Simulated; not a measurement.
# I(V) of Ti(0001) + 1 ML Se (hollow) / vacuum / Ti(0001), part 2 of 2

How does Ti(0001) + 1 ML Se (hollow) / vacuum / Ti(0001) conduct as the bias rises, and where does the voltage fall?

unnamed code; plane-wave DFT, PBE, PAW files; relaxation of a short slab with its outermost layers held (the session's first sound run).

So far. Step 2 (Relaxing the junction's middle): The largest force component on a free atom ends at 0.025 eV/Å, under the tolerance of 0.03, after 4 steps.

**3. Under bias**

Bulk layers are now laid under and over the relaxed middle, so that the leads repeat exactly. The density is solved on a 8×8 mesh with one point along the slab's normal, since vacuum closes the cell; the transmission takes a finer 16×16 mesh, because tunnelling weighs small parts of the zone. The current is taken at 300 K, and the energy step of 0.036 eV resolves that Fermi function; the density is filled with the wider smearing of 0.1 eV, which the coarser mesh needs. The outer part of each lead acts as a reservoir. Both signs of the bias are run because the two electrodes differ.

This step: plane-wave DFT, PBE, PAW files; density and current solved under bias between two reservoirs (Landauer), middle relaxed in a short slab, bulk layers laid on.

System of this step: Ti(0001) + 1 ML Se (hollow) / vacuum / Ti(0001). The cell holds 24 atoms: 23 Ti and 1 Se. Its edges and angles: a = 2.950 Å, b = 2.950 Å, c = 69.130 Å, α = 90.0°, β = 90.0°, γ = 120.0°. It derives from Ti. Regions: left lead, 13 atoms (12 Ti and 1 Se); right lead, 11 atoms (11 Ti). Vacuum lies along c.

File input.yaml:

```yaml
crystal:
  lattice:
    - [2.95, 0.0, 0.0]
    - [-1.475, 2.5547749412, 0.0]
    - [0.0, 0.0, 69.1303484837]
  atoms:
    - { symbol: Ti, position: [0.3333333333, 0.6666666667, 0.101257988] }
    - { symbol: Ti, position: [0.0, 0.0, 0.1351504832] }
    - { symbol: Ti, position: [0.3333333333, 0.6666666667, 0.1690429783] }
    - { symbol: Ti, position: [0.0, 0.0, 0.2029354735] }
    - { symbol: Ti, position: [0.3333333333, 0.6666666667, 0.2368279686] }
    - { symbol: Ti, position: [0.0, 0.0, 0.2707204637] }
    - { symbol: Ti, position: [0.3333333333, 0.6666666667, 0.3046129589] }
    - { symbol: Ti, position: [0.0, 0.0, 0.338505454] }
    - { symbol: Ti, position: [0.3333333333, 0.6666666667, 0.3723979492] }
    - { symbol: Ti, position: [0.0, 0.0, 0.4062904443] }
    - { symbol: Ti, position: [0.3333333333, 0.6666666667, 0.4410927508] }
    - { symbol: Ti, position: [0.0, 0.0, 0.4744293987] }
    - { symbol: Se, position: [0.3333333333, 0.6666666667, 0.5028892131] }
    - { symbol: Ti, position: [0.0, 0.0, 0.5620670903] }
    - { symbol: Ti, position: [0.3333333333, 0.6666666667, 0.5937095557] }
    - { symbol: Ti, position: [0.0, 0.0, 0.6276020508] }
    - { symbol: Ti, position: [0.3333333333, 0.6666666667, 0.661494546] }
    - { symbol: Ti, position: [0.0, 0.0, 0.6953870411] }
    - { symbol: Ti, position: [0.3333333333, 0.6666666667, 0.7292795363] }
    - { symbol: Ti, position: [0.0, 0.0, 0.7631720314] }
    - { symbol: Ti, position: [0.3333333333, 0.6666666667, 0.7970645265] }
    - { symbol: Ti, position: [0.0, 0.0, 0.8309570217] }
    - { symbol: Ti, position: [0.3333333333, 0.6666666667, 0.8648495168] }
    - { symbol: Ti, position: [0.0, 0.0, 0.898742012] }
kpoints:
  mp_grid: { grid: [8, 8, 1] }
hamiltonian:
  xc: pbe
scf:
  occupations: { method: fermi_dirac, width: 0.1 }
  max_iter: 80
output:
  current_voltage:
    leads: [[3, 5], [19, 21]]
    bias: [0.5, -0.5, 1.0, -1.0]
    kmesh: [16, 16]
    de: 0.036
    electrode_ends: [12, 13]
  write_potential: true
  write_density: true
  volumetric_format: npy
  elf: true
```

Run with:

```console
$ dft run input.yaml --threads 4 --pin off --max-ram 15360MiB --backend cpu --events-out ev --progress --plain --runs-dir out
```

Numbers of over 12 decimals in the logs are rounded to 6 here.

The log of the run:

```text
[...]
Crystal: 24 atoms, lattice volume = 521.007 Å³
Basis set: ecut = 420 eV, 10011 PW (Γ)
Bands: 176, of which v1, the nominal top of the filled ones, is band 146 counted from 1 (145 counted from 0)
Symmetry: 6 space group operations
[...]
k-points: 10 of 64 (time reversal used)
[...]
SCF iter   1: F=—  HF=-62960.321611 eV  |F-HF|=—  |Δ(HF+E_count)|=         —  Δρ=1.99e-2  dr2=4.32e2  ethr=1.77e-3  ⟨swp⟩=11.1  Hψ=8995  notcnv=0
[...]
SCF iter   9: F=-62959.839403 eV  HF=-62959.839403 eV  |F-HF|=4.41e-8  |Δ(HF+E_count)|=   5.10e-8  Δρ=1.39e-6  dr2=5.38e-8  ethr=3.42e-11  ⟨swp⟩=9.7  Hψ=4229  notcnv=0
SCF 1 converged in 9 iterations: F = -62959.839403 eV  dr2 = 5.38e-8
[...]
bias +0 V, iteration  1: dr2 5.11e-2 eV, mean Fermi level 9.9092 eV
bias +0 V, iteration  2: dr2 2.58e-3 eV, mean Fermi level 9.9119 eV
bias +0 V, iteration  3: dr2 8.36e-4 eV, mean Fermi level 9.9107 eV
bias +0 V, iteration  4: dr2 3.37e-5 eV, mean Fermi level 9.9111 eV
bias +0 V, iteration  5: dr2 7.67e-7 eV, mean Fermi level 9.9113 eV
bias +0 V, iteration  6: dr2 1.16e-7 eV, mean Fermi level 9.9113 eV
bias +0 V, iteration  7: dr2 4.79e-8 eV, mean Fermi level 9.9113 eV
bias +0.5 V, iteration  1: dr2 1.14e3 eV, mean Fermi level 9.8766 eV
bias +0.5 V, iteration  2: dr2 7.32e1 eV, mean Fermi level 9.9122 eV
bias +0.5 V, iteration  3: dr2 1.14e1 eV, mean Fermi level 9.8987 eV
bias +0.5 V, iteration  4: dr2 1.53e-1 eV, mean Fermi level 9.9015 eV
bias +0.5 V, iteration  5: dr2 1.02e-2 eV, mean Fermi level 9.9008 eV
bias +0.5 V, iteration  6: dr2 1.09e-3 eV, mean Fermi level 9.9006 eV
bias +0.5 V, iteration  7: dr2 1.39e-4 eV, mean Fermi level 9.9003 eV
bias +0.5 V, iteration  8: dr2 5.74e-6 eV, mean Fermi level 9.9002 eV
bias +0.5 V, iteration  9: dr2 1.00e-6 eV, mean Fermi level 9.9002 eV
bias +0.5 V, iteration 10: dr2 1.22e-7 eV, mean Fermi level 9.9002 eV
bias +0.5 V, iteration 11: dr2 1.29e-8 eV, mean Fermi level 9.9002 eV
bias -0.5 V, iteration  1: dr2 4.27e-1 eV, mean Fermi level 9.9203 eV
bias -0.5 V, iteration  2: dr2 3.81e-2 eV, mean Fermi level 9.9215 eV
bias -0.5 V, iteration  3: dr2 7.26e-3 eV, mean Fermi level 9.9215 eV
bias -0.5 V, iteration  4: dr2 3.22e-4 eV, mean Fermi level 9.9216 eV
bias -0.5 V, iteration  5: dr2 1.64e-4 eV, mean Fermi level 9.9214 eV
bias -0.5 V, iteration  6: dr2 1.69e-5 eV, mean Fermi level 9.9215 eV
bias -0.5 V, iteration  7: dr2 9.03e-7 eV, mean Fermi level 9.9215 eV
bias -0.5 V, iteration  8: dr2 2.64e-7 eV, mean Fermi level 9.9215 eV
bias -0.5 V, iteration  9: dr2 4.33e-8 eV, mean Fermi level 9.9215 eV
bias +1 V, iteration  1: dr2 1.44e0 eV, mean Fermi level 9.8843 eV
bias +1 V, iteration  2: dr2 4.01e-1 eV, mean Fermi level 9.8919 eV
bias +1 V, iteration  3: dr2 1.67e-1 eV, mean Fermi level 9.8895 eV
bias +1 V, iteration  4: dr2 9.27e-3 eV, mean Fermi level 9.8909 eV
bias +1 V, iteration  5: dr2 3.34e-3 eV, mean Fermi level 9.8910 eV
bias +1 V, iteration  6: dr2 4.99e-4 eV, mean Fermi level 9.8904 eV
bias +1 V, iteration  7: dr2 1.09e-4 eV, mean Fermi level 9.8905 eV
bias +1 V, iteration  8: dr2 1.45e-5 eV, mean Fermi level 9.8906 eV
bias +1 V, iteration  9: dr2 2.44e-6 eV, mean Fermi level 9.8906 eV
bias +1 V, iteration 10: dr2 3.45e-7 eV, mean Fermi level 9.8906 eV
bias +1 V, iteration 11: dr2 4.90e-8 eV, mean Fermi level 9.8906 eV
bias -1 V, iteration  1: dr2 5.11e0 eV, mean Fermi level 9.9240 eV
bias -1 V, iteration  2: dr2 6.76e-1 eV, mean Fermi level 9.9341 eV
bias -1 V, iteration  3: dr2 1.37e-1 eV, mean Fermi level 9.9325 eV
bias -1 V, iteration  4: dr2 3.92e-2 eV, mean Fermi level 9.9332 eV
bias -1 V, iteration  5: dr2 2.64e-3 eV, mean Fermi level 9.9326 eV
bias -1 V, iteration  6: dr2 2.02e-4 eV, mean Fermi level 9.9323 eV
bias -1 V, iteration  7: dr2 6.33e-5 eV, mean Fermi level 9.9325 eV
bias -1 V, iteration  8: dr2 1.07e-5 eV, mean Fermi level 9.9325 eV
bias -1 V, iteration  9: dr2 5.72e-7 eV, mean Fermi level 9.9325 eV
bias -1 V, iteration 10: dr2 2.87e-7 eV, mean Fermi level 9.9325 eV
bias -1 V, iteration 11: dr2 3.16e-8 eV, mean Fermi level 9.9325 eV
transmission: 123 of 1230 steps passed
transmission: 246 of 1230 steps passed
[...]
transmission: 1230 of 1230 steps passed
[...]
SCF converged after 9 iterations
Free energy (F): -62959.839403 eV
[...]
Internal energy: -62958.804521 eV  (E = F + TS)
E sigma→0 (E₀):  -62959.321962 eV
Entropy (-TS):   -1.034882 eV (-43.120 meV/atom)
Fermi energy:    9.911214 eV
[...]
--- Band table (eV; the first three rows and the last of 10) ---
  k-point 0: bands = [... 142 lower, 10.5474, 10.5575, 10.5575, 10.5639, 10.5639, 10.5695, 10.5695, 10.5822, ... 26 higher]
  k-point 1: bands = [... 142 lower, 10.2101, 10.2665, 10.2803, 10.3163, 10.3291, 10.3566, 10.3983, 10.4269, ... 26 higher]
  k-point 2: bands = [... 142 lower, 9.6729, 9.7663, 9.8720, 9.8723, 9.8898, 10.1921, 10.2043, 10.2394, ... 26 higher]
  k-point 9: bands = [... 142 lower, 9.3770, 9.3895, 9.4948, 9.6108, 9.6322, 9.6802, 9.7472, 9.8052, ... 26 higher]
--- Current–voltage curve ---
  leads      : [3, 5] from 7.00 to 28.09 and [19, 21] from 41.04 to 62.13 Å, reservoirs outside 20.42 and 48.71
  electrodes : end at 34.76 and 38.86 Å
  density    : 471 bands, filled at a thermal energy of 1.000e-1 eV; current at 300 K
  bias (V)   current (A)   every other point   every other energy   edges, levels   drop (V)   electrons moved   misfit (meV)   iterations
        +0      0.0000e0            0.0000e0             0.0000e0        0.0000e0     +0.000            0.00e0           12.3   7
      +0.5     9.9115e-7           1.0311e-6            1.0043e-6       1.0406e-7     +0.465           8.95e-3           22.8   11
      -0.5    -7.9781e-7          -5.5420e-7           -7.9790e-7       2.1109e-7     -0.466          -8.93e-3           24.3   9
        +1     3.2123e-6           2.8229e-6            3.2329e-6       1.6796e-7     +0.916           1.51e-2           49.3   11
        -1    -2.9502e-6          -3.2478e-6           -2.9465e-6       1.9022e-7     -0.940          -1.94e-2           36.5   11
  At 0 V the conductance is 3.5050e-6 S, 4.6506e13 S/m².
```

The job ended after 18 min (4 threads of Arm Neoverse V2, shared host; peak memory 6.1 GiB; 69 min of CPU time).

This step gave:

| Property | Result |
| --- | --- |
| free energy | -62959.8394 eV |
| energy at zero smearing | -62959.3220 eV |
| Fermi energy | 9.911 eV |
| conductance at 0 V | 4.65e13 S/m² |
| conductance at 0 V per cell | 0.04524 G₀ |
| current at 0.5 V | 9.91e-7 A |
| voltage drop at 0.5 V | 0.4646 V |
| current at -0.5 V | -7.98e-7 A |
| voltage drop at -0.5 V | -0.4661 V |
| current at 1 V | 3.21e-6 A |
| voltage drop at 1 V | 0.9163 V |
| current at -1 V | -2.95e-6 A |
| voltage drop at -1 V | -0.9397 V |
| cell area | 7.537 Å² |
| I/V at the lowest positive bias, per cell | 0.02558 G₀ |

Cell area 7.537 Å². Table of current through one cell, I by bias:

```tsv
bias (V)	current through one cell, I (μA)
-1.000	-2.95
-0.500	-0.798
0.000	0
0.500	0.991
1.000	3.21
```

Curves for up to five of the biases; the window between the two Fermi levels is ±V/2. The transmission per spin, zone mean by energy, zero at the mean Fermi level; read off at these points:

```tsv
energy (eV)	0 V	0.5 V	-0.5 V	1 V	-1 V
-0.792	-	-	-	0	0
-0.684	-	-	-	0.00101	4.9e-4
-0.576	-	-	-	0.00683	0.00132
-0.468	-	0.0207	0.0194	0.0197	0.00138
-0.324	-	0.0191	0.0101	0.0293	0.00366
-0.216	0.0642	0.0309	0.0129	0.0368	0.0156
-0.108	0.0799	0.00567	0.0114	0.0785	0.0380
0.000	0.0418	0.0382	0.00482	0.0621	0.0779
0.072	0.0542	0.0352	0.0200	0.0467	0.0347
0.108	0.0477	0.0244	0.0268	0.0393	0.0459
0.216	0.0293	0.0325	0.0385	0.0430	0.0527
0.324	-	0.0259	0.0391	0.0246	0.0747
0.468	-	0.0128	0.0187	0.0449	0.0365
0.576	-	-	-	0.0261	0.0358
0.684	-	-	-	0.0147	0.0157
0.792	-	-	-	0.0224	0.0312
```

The open channels of the leads at 0 V, zone mean by energy, zero at the Fermi level:

```tsv
energy (eV)	channels left	channels right
-0.288	0.492	0.492
-0.252	0.492	0.492
-0.216	0.539	0.539
-0.180	0.445	0.445
-0.144	0.586	0.586
-0.108	0.586	0.586
-0.072	0.562	0.562
-0.036	0.562	0.562
0.000	0.656	0.656
0.036	0.664	0.664
0.072	0.688	0.734
0.108	0.781	0.781
0.144	0.781	0.781
0.180	0.875	0.875
0.216	0.828	0.828
0.252	0.875	0.875
0.288	1.23	1.23
```

Hartree potential energy less that at 0 V, planar mean against z:

```tsv
z (Å)	0.5 V (eV)	-0.5 V (eV)	1 V (eV)	-1 V (eV)
2.5	0.123	-0.124	0.248	-0.243
5.0	0.237	-0.240	0.476	-0.474
7.5	0.239	-0.240	0.480	-0.480
10.0	0.238	-0.240	0.478	-0.478
12.5	0.237	-0.238	0.476	-0.476
15.0	0.235	-0.236	0.471	-0.472
17.5	0.226	-0.231	0.455	-0.463
20.0	0.212	-0.225	0.429	-0.453
22.5	0.217	-0.221	0.429	-0.447
25.0	0.216	-0.216	0.404	-0.440
27.5	0.204	-0.205	0.389	-0.427
30.0	0.205	-0.183	0.350	-0.407
32.5	0.187	-0.166	0.344	-0.378
35.0	0.182	-0.165	0.324	-0.375
37.5	-0.187	0.208	-0.301	0.438
40.0	-0.209	0.189	-0.389	0.433
42.5	-0.241	0.228	-0.441	0.465
45.0	-0.239	0.233	-0.463	0.475
47.5	-0.247	0.242	-0.484	0.491
50.0	-0.249	0.249	-0.493	0.502
52.5	-0.254	0.254	-0.505	0.511
55.0	-0.258	0.258	-0.514	0.517
57.5	-0.260	0.259	-0.519	0.520
60.0	-0.261	0.260	-0.520	0.521
62.5	-0.261	0.260	-0.521	0.521
65.0	-0.228	0.227	-0.449	0.454
67.5	-0.0986	0.0978	-0.192	0.198
```

Valence density in the ca plane at fractional y = 0.667, with atoms of Ti and Se within 0.2 Å of it. It is the smooth field of the valence electrons, not physical close to the nuclei.

Ten steps, logarithmic in the rise over the least value, from '0' (0 e/Å³) to '9' (24 e/Å³), each cell a mean:
```
11111122111111111122211111100000001221111111
11111222111111111122211111100000001222111111
21111111111122111111111222210000001111111221
64211111111356421111112466420000000111113564
76311111111577631111112699621000000111125776
76311111111577631111113699621000000111125776
64211111111366521111112466421000000111113565
21111111111122211111111222210000001111111222
```
Columns run along c (16.0 Å, from fractional 0.37 to 0.60 of the cell), rows up along a (3.0 Å). Atoms in or near the plane, at fractional coordinates: Ti at (0.44, 0.33), Se at (0.50, 0.33), Ti at (0.59, 0.33).

ELF in the ca plane at fractional y = 0.667, with atoms of Ti and Se within 0.2 Å of it. It is the smooth field of the valence electrons, not physical close to the nuclei.

Ten even steps from '0' (0.04) to '9' (0.87), each cell a mean:
```
12431121024321343112202444320000111221144212
23431121024322343112202343310000111221144222
21131111122112113211115777763000211111221121
64124333431366412432147877997201232234413565
26326777641642632665468733899401355677525426
16326777741631642675468623899401356677525416
65124433431366522542248867998301333234413665
21122111132122113211015788874100211111221221
```
Columns run along c (16.0 Å, from fractional 0.37 to 0.60 of the cell), rows up along a (3.0 Å). Atoms in or near the plane, at fractional coordinates: Ti at (0.44, 0.33), Se at (0.50, 0.33), Ti at (0.59, 0.33).

Electrostatic potential energy in the ca plane at fractional y = 0.667, with atoms of Ti and Se within 0.2 Å of it. With pseudopotentials it is smooth inside the atoms' cores, unlike the true potential.

Ten even steps from '0' (-28 eV) to '9' (14 eV), each cell a mean:
```
88998645789988899865578988999999987556899888
88998645789988899864578989999999987546899888
57888767898765789876788766799999988767887656
13689888998411268988887444479999998888874112
00489999987200048999985467559999999999972000
00489999986100048999985577559999999999962000
02689888997410268988887455479999999888874102
56888777898755688877788755799999998777887556
```
Columns run along c (16.0 Å, from fractional 0.37 to 0.60 of the cell; values clipped at the 3rd and 97th percentile), rows up along a (3.0 Å). Atoms in or near the plane, at fractional coordinates: Ti at (0.44, 0.33), Se at (0.50, 0.33), Ti at (0.59, 0.33).

The biased cycles converged, and the potential of a lead differs from one period to the next by at most 49 meV, within some hundredths of an eV as wanted.

By hand: at 1 V the transmission averages 0.0408 per spin between −V/2 and V/2, so I ≈ G0 T V = 7.748×10⁻⁵ S × 0.0408 × 1 V = 3.2e-6 A, against 3.2e-6 A from the program's sum.

**4. Differences of the sweep**

This step: plane-wave DFT, PBE, PAW files; density and current solved under bias between two reservoirs (Landauer), differences of the sweep.

The dI/dV by differences by bias:

```tsv
bias (V)	dI/dV by differences (G0 a cell)
-0.750	0.0556
-0.250	0.0206
0.250	0.0256
0.750	0.0573
```

Rectification, by row:

```tsv
|V| (V)	I(+V) / |I(-V)|
0.5	1.242
1	1.089
```

**5. What came out**

```yaml
conductance_at_0_v: 4.7e13 S/m²
current_density_at_minus_1_v: -3.91e13 A/m²
current_density_at_minus_0p5_v: -1.06e13 A/m²
current_density_at_0p5_v: 1.32e13 A/m²
current_density_at_1_v: 4.26e13 A/m²
voltage_drop_at_1_v: 0.916 V
```

The junction passes 4.3e13 A/m² at 1 V and has a conductance of 4.7e13 S/m² at 0 V. With 0.045 G0 per surface cell the junction is in the tunnelling regime. 91.6 % of the bias falls between the cuts in the two leads at 1 V, the rest at the reservoirs. From 0.5 to 1 V in size, I/V changes by a factor of 1.6 on the positive branch (superlinear) and 1.8 on the negative one (superlinear). The conductance at 0 V is 1.8 times I/V at 0.5 V: the 0 V transmission averaged over ±0.25 eV is 0.048; the step from there to 0.026 is the change of the transmission under bias. The program's estimate of what unresolved edges and levels may hide is 0.26 times the current at worst; it passes a fifth at -0.5 V, so those currents, and ratios taken from them, are uncertain by as much. On every other k-point the current differs by up to 31 % (at -0.5 V), so the mesh isn't converged. After relaxation the Se layer stands 2.0 Å over the lower face and 4.1 Å under the upper one. A full monolayer in a 1×1 cell is an idealisation; many of these adsorbates order at lower coverage.

[Logs are printed without paths, hosts, clocks, repeated set-up lines and the standing remarks that a program may print on its own settings, such as how far it seeks lower states.]

[Hosts, paths, dates, database ids (printed as entryN), source tags and the programs' standing remarks are cut or masked in the printed files.]
